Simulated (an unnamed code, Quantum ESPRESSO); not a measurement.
# antimonene, 1 layer: the upper vacuum line at the top atoms, over the zero at a withheld member of a series

**Set-up.** Quantum ESPRESSO 7.5, PBE, PseudoDojo fully relativistic norm-conserving. Cell and atoms are relaxed without a field with a D3(BJ) correction and then held. Sawtooth field with dipole correction, 17 Å of vacuum in the starting cell, Fermi-Dirac smearing of 0.002 Ry; bands along a path at each field. Spin-orbit coupling with fully relativistic files. The series steps the field along the normal.

```
field along the normal  upper vacuum line at the top atoms, over the zero (eV)
                 0 V/Å                                                   4.400
               0.1 V/Å                                                   4.256
               0.2 V/Å                                                   4.114
               0.4 V/Å                                                   3.836
```

One more run was made and is withheld. What is the upper vacuum line at the top atoms, over the zero at 0.3 V/Å?

By hand: The rows at 0.2 V/Å and 0.4 V/Å give a slope of (3.836 − (4.114))/(0.4 − (0.2)) = −1.39, so a straight line gives 3.975 eV. A parabola through these and the row at 0.1 V/Å gives 3.974 eV.

**The withheld run.** 3.974 eV. The line misses by +0.001 and the parabola by 0.000 eV. Both misses are under 5 % of the step from the nearer row.

Caveats: Ions are held; semilocal gaps are too small; in strong fields empty levels can belong to the vacuum; one stacking. Members without a usable value, or on the other side of zero field or charge, are not listed.

Measured cost of this study's runs, whether or not they are used above (Sb, 2 atoms), all on 4 MPI ranks of Intel Xeon 6975P-C (Granite Rapids), shared host:

| program | run | level | k-mesh | cutoff | runs | wall time |
| --- | --- | --- | --- | --- | --- | --- |
| Quantum ESPRESSO's pw.x | SCF | PBE, spin-orbit | 6×6×1 | 72 Ry | 7 | 85 s to 2.3 min each |
| Quantum ESPRESSO's pp.x | post-processing | PBE | – | – | 7 | 1.3 to 1.5 s each |
| Quantum ESPRESSO's pw.x | bands at fixed density | PBE, spin-orbit | – | 72 Ry | 7 | 67 to 99 s each |

Each time is that of one step. Some steps read the files of earlier runs, which need not all be listed here.

[Logs are printed without paths, hosts, clocks, repeated set-up lines and the standing remarks that a program may print on its own settings, such as how far it seeks lower states.]
